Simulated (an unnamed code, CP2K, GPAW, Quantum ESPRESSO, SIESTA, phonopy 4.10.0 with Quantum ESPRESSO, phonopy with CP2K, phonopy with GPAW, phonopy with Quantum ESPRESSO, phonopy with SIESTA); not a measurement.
# TiSn (F-43m): modes at Γ in several programs

Wanted: relaxed cell and Γ modes of TiSn (F-43m), from more than one program.

Program: Quantum ESPRESSO 7.5. Level of theory: DFT LDA, plane waves, GBRV ultrasoft pseudopotentials (first level). Results are calculated unless marked as measured.

The structure was built from a prototype and need not be the compound's stable phase.

## Step 1: Starting point

It takes space group F-43m (No. 216, cubic). Conventional cell: a = 6.089 Å, b = 6.089 Å, c = 6.089 Å, α = 90.00°, β = 90.00°, γ = 90.00°. Nearest to Ti lie 4 Sn at 2.64 Å. Nearest to Sn lie 4 Ti at 2.64 Å. Farther neighbours are not listed.

## Step 2: A probe with smearing

A cheap run with smearing and empty bands tells whether the crystal has a gap, which sets the smearing width and the k meshes later on.

This step: DFT LDA, scalar-relativistic, plane waves, PAW; PAW set soft_1 (unnamed code).

Input file input.yaml:

```yaml
crystal:
  lattice:
    - [0.0, 3.0446, 3.0446]
    - [3.0446, 0.0, 3.0446]
    - [3.0446, 3.0446, 0.0]
  atoms:
    - { symbol: Ti, position: [0.0, 0.0, 0.0] }
    - { symbol: Sn, position: [0.25, 0.25, 0.25] }
kpoints:
  mp_grid: { grid: [6, 6, 6] }
hamiltonian:
  xc: lda
  pseudopotentials: { kind: paw, paw: { folder: soft_1 }, xc_functional: pbe }
scf:
  occupations: { method: gaussian, width: 0.1 }
output:
  forces: true
  stress: true
  eigenvalues: true
```

The run is started by

```console
$ dft run input.yaml --threads 4 --pin off --max-ram 9216MiB --backend cpu --events-out ev --progress --plain --runs-dir out
```

Numbers of over 12 decimals in the logs are rounded to 6 here.

The program printed:

```text
Engine: dft, aarch64-unknown-linux-gnu
Pseudopotentials: kind: paw
Pseudopotential: Ti, paw, valence charge 12, recommended cutoff 420 eV (normal), soft_1/Ti.paw
Pseudopotential: Sn, paw, valence charge 14, recommended cutoff 420 eV (normal), soft_1/Sn.paw
Functional definition: SPW92
  exchange = slater_x
  correlation = pw_c
Crystal: 2 atoms, lattice volume = 56.444 Å³
Basis set: ecut = 420 eV, 1067 PW (Γ)
Bands: 17, of which v1, the nominal top of the filled ones, is band 13 counted from 1 (12 counted from 0)
Symmetry: 24 space group operations
Space group: F-43m (ITA 216), of the structure as read, at distance tolerance 3.8e-5 Å
k-points: 16 of 216 (time reversal used)
Non-local potential: Ti, projectors of the file, l = 0: 3, l = 1: 2, l = 2: 3, l = 3: 1
Non-local potential: Sn, projectors of the file, l = 0: 2, l = 1: 2, l = 2: 2, l = 3: 1
[...]
E_ewald      = -2161.771952
  E_core_change = 0.750842  (= ΣΔE_core)
  E_smearing   = -0.002161  (= −TS)
  E_closure    = 0.000000  (closes the sum)
  Σ components = -8328.241845   (vs F -8328.241845, Δ=0.00e0)
--- Forces (eV/Å), atoms counted from 1 ---
  atom   1  Ti     0.00000000    -0.00000000     0.00000000
  atom   2  Sn     0.00000000    -0.00000000     0.00000000
  max |Σ_I F_I| component: 2.13e-16 eV/Å
--- Stress (GPa, compression-positive) ---
        1.549515       0.000000      -0.000000
        0.000000       1.549515       0.000000
       -0.000000       0.000000       1.549515
  P = ⅓ Tr σ = 1.5495 GPa (15.495 kbar)
--- Band table (eV; the first three rows and the last of 16) ---
  k-point 0: bands = [... 9 lower, -0.5253, 6.7269, 6.7269, 6.7269, 8.4288, 8.4288, 12.9994, 13.6804]
  k-point 1: bands = [... 9 lower, -0.2514, 6.3242, 6.8095, 6.8095, 8.3857, 8.3857, 11.3864, 12.9437]
  k-point 2: bands = [... 9 lower, 0.4289, 5.4566, 6.9240, 6.9240, 8.4391, 8.4391, 9.4460, 11.9692]
  k-point 15: bands = [... 9 lower, 1.4166, 5.3484, 6.6126, 7.3720, 7.7862, 8.5292, 8.7223, 9.2604]
[key lines of the parts left out:]
SCF converged after 7 iterations
Free energy (F): -8328.241845 eV
Fermi energy:    7.649893 eV
```

Run time: 0.54 s. Hardware: 4 threads of Arm Neoverse V2, shared host; peak memory 0.3 GiB; 1.5 s of CPU time.

Numbers from this step:

| Quantity | Value |
| --- | --- |
| pressure | 1.550 GPa |
| volume per atom | 28.22 Å³ |
| gap on the k-mesh | 0.1182 eV |

A gap of 0.12 eV on this mesh is too small to trust, so smearing is kept; the start stands at 1.5 GPa.

## Step 3: Relaxing the cell, Quantum ESPRESSO LDA

A level has its own equilibrium cell, which is sought here; levels that aren't relaxed below take the first one's cell. Plane waves with GBRV ultrasoft potentials: the basis doesn't move with the atoms and converges with the cutoff.

This step: DFT LDA, plane waves, GBRV ultrasoft pseudopotentials (Quantum ESPRESSO 7.5).

Input file relax.py:

```python
import os
import numpy as np
from ase.io import read, write
from ase.calculators.espresso import Espresso, EspressoProfile
from ase.constraints import FixSymmetry
from ase.optimize import BFGS
from ase.filters import FrechetCellFilter

def calculator(label):
    return Espresso(profile=EspressoProfile(command='mpirun -n 4 pw.x -nk 4', pseudo_dir=os.path.abspath('pseudo')), directory=label,
                    pseudopotentials={'Ti': 'Ti.upf', 'Sn': 'Sn.upf'}, kpts=(8, 8, 8),
                    input_data=dict(ecutwfc=54.0, ecutrho=324.0, occupations='smearing', smearing='fd', degauss=0.00735, conv_thr=1e-10,
                                    mixing_beta=0.7, electron_maxstep=200, tprnfor=True, tstress=True, disk_io='none'))

atoms = read('POSCAR')
atoms.set_constraint(FixSymmetry(atoms, symprec=1e-3))
atoms.calc = calculator('relax')
opt = BFGS(FrechetCellFilter(atoms), trajectory='relax.traj')
if not opt.run(fmax=0.002, steps=80):
    raise RuntimeError('relaxation not converged')
print('cell', atoms.cell.cellpar().round(4), 'volume per atom', round(atoms.get_volume() / len(atoms), 4))
```

Input file POSCAR:

```
Ti Sn
 1.0000000000000000
     0.0000000000000000    3.0446000000000000    3.0446000000000000
     3.0446000000000000    0.0000000000000000    3.0446000000000000
     3.0446000000000000    3.0446000000000000    0.0000000000000000
 Ti  Sn 
   1   1
Direct
  0.0000000000000000  0.0000000000000000 -0.0000000000000000
  0.2500000000000000  0.2500000000000000  0.2500000000000000
```

The run is started by

```console
$ python relax.py
```

The program printed:

```text
[clock times left out]
Step          Energy          fmax
BFGS:    0    -3782.667638        0.154775
BFGS:    1    -3782.669344        0.120087
BFGS:    2    -3782.674017        0.007337
BFGS:    3    -3782.674076        0.000447
cell [ 4.3281  4.3281  4.3281 60.     60.     60.    ] volume per atom 28.6644
```

Relaxation path:

```
step  energy less that of the first step (eV)  volume (Å³)
   1                                   0.0000        56.44
   2                                  -0.0017        56.63
   3                                  -0.0064        57.29
   4                                  -0.0064        57.33
```

```
conventional cell, symmetrised  before  after  change
                         a (Å)   6.089  6.121  +0.5 %
                         b (Å)   6.089  6.121  +0.5 %
                         c (Å)   6.089  6.121  +0.5 %
              volume (Å³/atom)   28.22  28.66  +1.6 %
```

Final coordinates:

```cif
data_structure
_symmetry_space_group_name_H-M 'P 1'
_symmetry_Int_Tables_number 1
_cell_length_a 4.3281
_cell_length_b 4.3281
_cell_length_c 4.3281
_cell_angle_alpha 60.000
_cell_angle_beta 60.000
_cell_angle_gamma 60.000
_cell_volume 57.33
loop_
_atom_site_label
_atom_site_type_symbol
_atom_site_fract_x
_atom_site_fract_y
_atom_site_fract_z
_atom_site_occupancy
Ti1 Ti 0.00000 0.00000 0.00000 1
Sn2 Sn 0.25000 0.25000 0.25000 1
```

Worked out from the results:

```
volume per atom : 28.66 Å³
```

The cutoff is raised for this step, since the stress converges more slowly than the forces and a low one would shrink the cell.

## Step 4: Displaced cells, Quantum ESPRESSO LDA (own cell)

At the zone centre all cells move alike, so single atoms of the unit cell are moved, by 0.02 Å along the few directions that symmetry leaves unlike.

Input file forces.py:

```python
import os
import numpy as np
from ase.io import read, write
from ase.calculators.espresso import Espresso, EspressoProfile
from glob import glob

def calculator(label):
    return Espresso(profile=EspressoProfile(command='mpirun -n 4 pw.x -nk 4', pseudo_dir=os.path.abspath('pseudo')), directory=label,
                    pseudopotentials={'Ti': 'Ti.upf', 'Sn': 'Sn.upf'}, kpts=(8, 8, 8),
                    input_data=dict(ecutwfc=40.0, ecutrho=240.0, occupations='smearing', smearing='fd', degauss=0.00735, conv_thr=1e-10,
                                    mixing_beta=0.7, electron_maxstep=200, tprnfor=True, tstress=False, disk_io='none'))

forces = []
for name in sorted(glob('POSCAR-*')):
    atoms = read(name, format='vasp')
    atoms.calc = calculator(name.replace('POSCAR', 'disp'))
    forces.append(atoms.get_forces())
    print(name, 'energy', round(atoms.get_potential_energy(), 6), 'eV  largest force', round(float(abs(forces[-1]).max()), 5), 'eV/A', flush=True)
np.save('forces.npy', np.array(forces))
```

Input file POSCAR:

```
Ti Sn
 1.0000000000000000
     0.0000000000000000    3.0604177999999989    3.0604178000000011
     3.0604177999999997    0.0000000000000000    3.0604178000000011
     3.0604178000000002    3.0604177999999993    0.0000000000000000
 Ti  Sn 
   1   1
Direct
  0.0000000000000000  0.0000000000000000  0.0000000000000000
  0.2500000000000000  0.2500000000000000  0.2499999999999999
```

Input file displace.py:

```python
import phonopy
from phonopy.interface.calculator import read_crystal_structure, write_supercells_with_displacements

cell, info = read_crystal_structure('POSCAR', interface_mode='vasp')
ph = phonopy.Phonopy(cell, supercell_matrix=[1, 1, 1], primitive_matrix='P')
ph.generate_displacements(distance=0.02)
write_supercells_with_displacements('vasp', ph.supercell, ph.supercells_with_displacements)
ph.save('phonopy_disp.yaml')
print(len(ph.supercells_with_displacements), 'displaced supercells of', len(ph.supercell), 'atoms')
```

The run is started by

```console
$ python displace.py
$ python forces.py
```

The program printed:

```text
POSCAR-001 energy -3782.549302 eV  largest force 0.09321 eV/A
POSCAR-002 energy -3782.549294 eV  largest force 0.09327 eV/A
```

Hardware: 4 MPI ranks.

The largest force component is 0.093 eV/Å. The forces are taken at 40 Ry, well under the cutoff of the relaxation, so they carry a larger basis error.

## Step 5: From forces to phonons, Quantum ESPRESSO LDA (own cell)

Forces over shifts give the constants, symmetry fills in the rest, and the drift of the forces is removed so that the acoustic modes vanish at Γ.

Input file phonons.py:

```python
import numpy as np
import phonopy

ph = phonopy.load('phonopy_disp.yaml', produce_fc=False, is_nac=False)
f = np.load('forces.npy')
ph.forces = f - f.mean(axis=1, keepdims=True)
ph.produce_force_constants()
ph.symmetrize_force_constants()
ph.run_qpoints([[0, 0, 0]])
print('THz', np.round(ph.qpoints.frequencies[0], 3))
ph.set_irreps([0, 0, 0], degeneracy_tolerance=0.05)
ph.show_irreps()
```

The run is started by

```console
$ python phonons.py
```

The program printed:

```text
THz [0.    0.    0.    6.873 6.873 6.873]

-------------------------------
  Irreducible representations
-------------------------------
q-point: [0. 0. 0.]
Point group: -43m
Point group at q-point: -43m

Original rotation matrices:

     1         2         3         4         5         6
 --------  --------  --------  --------  --------  --------
  1  0  0   0  1  0   0  0  1  -1 -1 -1  -1 -1 -1   1  0  0
  0  1  0   0  0  1  -1 -1 -1   1  0  0   0  0  1  -1 -1 -1
  0  0  1  -1 -1 -1   1  0  0   0  1  0   0  1  0   0  0  1

     7         8         9        10        11        12
 --------  --------  --------  --------  --------  --------
  0  1  0   0  0  1  -1 -1 -1   1  0  0   0  1  0   0  0  1
  1  0  0   0  1  0   1  0  0   0  1  0   0  0  1  -1 -1 -1
 -1 -1 -1   1  0  0   0  0  1  -1 -1 -1   1  0  0   0  1  0

    13        14        15        16        17        18
 --------  --------  --------  --------  --------  --------
  1  0  0   0  1  0   0  0  1  -1 -1 -1   0  1  0   0  0  1
 -1 -1 -1   1  0  0   0  1  0   0  0  1  -1 -1 -1   1  0  0
  0  1  0   0  0  1  -1 -1 -1   1  0  0   0  0  1  -1 -1 -1

    19        20        21        22        23        24
 --------  --------  --------  --------  --------  --------
 -1 -1 -1   1  0  0   0  0  1  -1 -1 -1   1  0  0   0  1  0
  0  1  0   0  0  1   1  0  0   0  1  0   0  0  1  -1 -1 -1
  1  0  0   0  1  0   0  1  0   0  0  1  -1 -1 -1   1  0  0

Transformation matrix:

 0.000  0.500  0.500
-0.500 -0.500  0.000
 0.500  0.000  0.500

Rotation matrices after transformation matrix:

     E        S4        C2        S4        C2        sgd
 --------  --------  --------  --------  --------  --------
  1  0  0   0  1  0  -1  0  0   0 -1  0   1  0  0   0  1  0
  0  1  0  -1  0  0   0 -1  0   1  0  0   0 -1  0   1  0  0
  0  0  1   0  0 -1   0  0  1   0  0 -1   0  0 -1   0  0  1

    C2        sgd       C3        sgd       C3        S4
 --------  --------  --------  --------  --------  --------
 -1  0  0   0 -1  0   0  0  1   0  0 -1   0  0  1   0  0 -1
  0  1  0  -1  0  0   1  0  0   0  1  0  -1  0  0   0 -1  0
  0  0 -1   0  0  1   0  1  0  -1  0  0   0 -1  0   1  0  0

    C3        sgd       C3        S4        C3        S4
 --------  --------  --------  --------  --------  --------
  0  0 -1   0  0  1   0  0 -1   0  0  1   0  1  0  -1  0  0
  1  0  0   0  1  0  -1  0  0   0 -1  0   0  0  1   0  0 -1
  0 -1  0   1  0  0   0  1  0  -1  0  0   1  0  0   0  1  0

    C3        sgd       C3        sgd       C3        S4
 --------  --------  --------  --------  --------  --------
  0 -1  0   1  0  0   0 -1  0   1  0  0   0  1  0  -1  0  0
  0  0  1   0  0 -1   0  0 -1   0  0  1   0  0 -1   0  0  1
 -1  0  0   0 -1  0   1  0  0   0  1  0  -1  0  0   0 -1  0

Character table:

  1 (   0.000): T2
    ( 3,   0.0) ( 1, 180.0) ( 1, 180.0) ( 1, 180.0) ( 1, 180.0) ( 1,   0.0)
    ( 1, 180.0) ( 1,   0.0) ( 0,   0.0) ( 1,   0.0) ( 0,   0.0) ( 1, 180.0)
    ( 0,   0.0) ( 1,   0.0) ( 0,   0.0) ( 1, 180.0) ( 0,   0.0) ( 1, 180.0)
    ( 0,   0.0) ( 1,   0.0) ( 0,   0.0) ( 1,   0.0) ( 0,   0.0) ( 1, 180.0)

  4 (   6.873): T2
    ( 3,   0.0) ( 1, 180.0) ( 1, 180.0) ( 1, 180.0) ( 1, 180.0) ( 1,   0.0)
    ( 1, 180.0) ( 1,   0.0) ( 0,   0.0) ( 1,   0.0) ( 0,   0.0) ( 1, 180.0)
    ( 0,   0.0) ( 1,   0.0) ( 0,   0.0) ( 1, 180.0) ( 0,   0.0) ( 1, 180.0)
    ( 0,   0.0) ( 1,   0.0) ( 0,   0.0) ( 1,   0.0) ( 0,   0.0) ( 1, 180.0)
```

Worked out from the results:

| Property | Result |
| --- | --- |
| highest optical zone-centre mode (no LO-TO term) | 229.3 cm⁻¹ |
| lowest optical zone-centre mode | 229.3 cm⁻¹ |

No LO-TO term; unit eigenvectors of the mass-weighted matrix. Modes at Γ, with each element's share of the kinetic energy:

```
mode  frequency (cm⁻¹)  symmetry  Ti %  Sn %
   1               0.0        T2    29    71
   2               0.0        T2    29    71
   3               0.0        T2    29    71
   4             229.3        T2    71    29
   5             229.3        T2    71    29
   6             229.3        T2    71    29
```

Displacements in mode 5 (229.3 cm⁻¹), the largest set to 1:
```
Ti1  0.00  0.00  1.00
Sn2  0.00  0.00 -0.40
```

The lowest optical mode at Γ lies at 229 cm⁻¹.

## Step 6: The level's own cell, GPAW LDA

A level has its own equilibrium cell, which is sought here; levels that aren't relaxed below take the first one's cell. Plane waves don't move with the atoms and converge with the cutoff; the PAW setups add fixed atomic parts.

This step: DFT LDA, scalar-relativistic, plane waves, GPAW PAW setups (GPAW 26.7.0).

Input file relax.py:

```python
import os
import numpy as np
from ase.io import read, write
from gpaw import GPAW, PW, FermiDirac
from ase.constraints import FixSymmetry
from ase.optimize import BFGS
from ase.filters import FrechetCellFilter

def calculator(label):
    return GPAW(mode=PW(650), xc='LDA', kpts={'size': (8, 8, 8), 'gamma': True}, occupations=FermiDirac(0.1),
                convergence={'forces': 1e-4, 'density': 1e-7}, maxiter=200, txt=label + '.txt')

atoms = read('POSCAR')
atoms.set_constraint(FixSymmetry(atoms, symprec=1e-3))
atoms.calc = calculator('relax')
opt = BFGS(FrechetCellFilter(atoms), trajectory='relax.traj')
if not opt.run(fmax=0.002, steps=80):
    raise RuntimeError('relaxation not converged')
print('cell', atoms.cell.cellpar().round(4), 'volume per atom', round(atoms.get_volume() / len(atoms), 4))
```

POSCAR is that of step 4.

The run is started by

```console
$ mpirun -n 4 gpaw python relax.py
```

The program printed:

```text
[clock times left out]
Step          Energy          fmax
BFGS:    0      -10.580886        0.063659
BFGS:    1      -10.581139        0.050305
BFGS:    2      -10.581949        0.000326
cell [ 4.3375  4.3375  4.3375 60.     60.     60.    ] volume per atom 28.8514
cell [ 4.3375  4.3375  4.3375 60.     60.     60.    ] volume per atom 28.8514
cell [ 4.3375  4.3375  4.3375 60.     60.     60.    ] volume per atom 28.8514
cell [ 4.3375  4.3375  4.3375 60.     60.     60.    ] volume per atom 28.8514
```

The steps of the relaxation:

```
step  energy less that of the first step (eV)  volume (Å³)
   1                                   0.0000        57.33
   2                                  -0.0003        57.41
   3                                  -0.0011        57.70
```

```
conventional cell, symmetrised  before  after  change
                         a (Å)   6.121  6.134  +0.2 %
                         b (Å)   6.121  6.134  +0.2 %
                         c (Å)   6.121  6.134  +0.2 %
              volume (Å³/atom)   28.66  28.85  +0.7 %
```

Final coordinates:

```xyz
2
Lattice="0.0000 3.0671 3.0671 3.0671 0.0000 3.0671 3.0671 3.0671 0.0000" Properties=species:S:1:pos:R:3 pbc="T T T"
Ti    0.0000    0.0000    0.0000
Sn    1.5335    1.5335    1.5335
```

Numbers from this step:

```yaml
volume_per_atom: 28.85 Å³
```

Its volume is 0.7 % above that of the first level. The cutoff is raised for this step, since the stress converges more slowly than the forces and a low one would shrink the cell.

## Step 7: Displaced cells, GPAW LDA (own cell)

Input file forces.py:

```python
import os
import numpy as np
from ase.io import read, write
from gpaw import GPAW, PW, FermiDirac
from glob import glob
from ase.parallel import parprint, world

def calculator(label):
    return GPAW(mode=PW(500), xc='LDA', kpts={'size': (8, 8, 8), 'gamma': True}, occupations=FermiDirac(0.1),
                convergence={'forces': 1e-4, 'density': 1e-7}, maxiter=200, txt=label + '.txt')

forces = []
for name in sorted(glob('POSCAR-*')):
    atoms = read(name, format='vasp')
    atoms.calc = calculator(name.replace('POSCAR', 'disp'))
    forces.append(atoms.get_forces())
    parprint(name, 'energy', round(atoms.get_potential_energy(), 6), 'eV  largest force', round(float(abs(forces[-1]).max()), 5), 'eV/A', flush=True)
if world.rank == 0:
    np.save('forces.npy', np.array(forces))
```

Input file POSCAR:

```
Ti Sn
 1.0000000000000000
     0.0000000000000000    3.0670588000000003    3.0670587999999999
     3.0670588000000008    0.0000000000000000    3.0670588000000003
     3.0670588000000008    3.0670588000000003    0.0000000000000000
 Ti  Sn 
   1   1
Direct
  0.0000000000000000  0.0000000000000000 -0.0000000000000000
  0.2499999999999999  0.2499999999999999  0.2500000000000001
```

displace.py is that of step 4.

The run is started by

```console
$ python displace.py
$ mpirun -n 4 gpaw python forces.py
```

The program printed:

```text
POSCAR-001 energy -10.520777 eV  largest force 0.09034 eV/A
POSCAR-002 energy -10.520777 eV  largest force 0.09034 eV/A
```

Numbers from this step:

| Quantity | Value |
| --- | --- |
| net force left over, by displaced cell | 0, 0 eV/Å |

The largest force component is 0.090 eV/Å.

[end of part 1 of 2]

[Host names and launcher messages were left out of these logs when they were recorded.]

[Logs are printed without paths, hosts, clocks, repeated set-up lines and the standing remarks that a program may print on its own settings, such as how far it seeks lower states.]

[Hosts, paths, dates, database ids (printed as entryN), source tags and the programs' standing remarks are cut or masked in the printed files.]
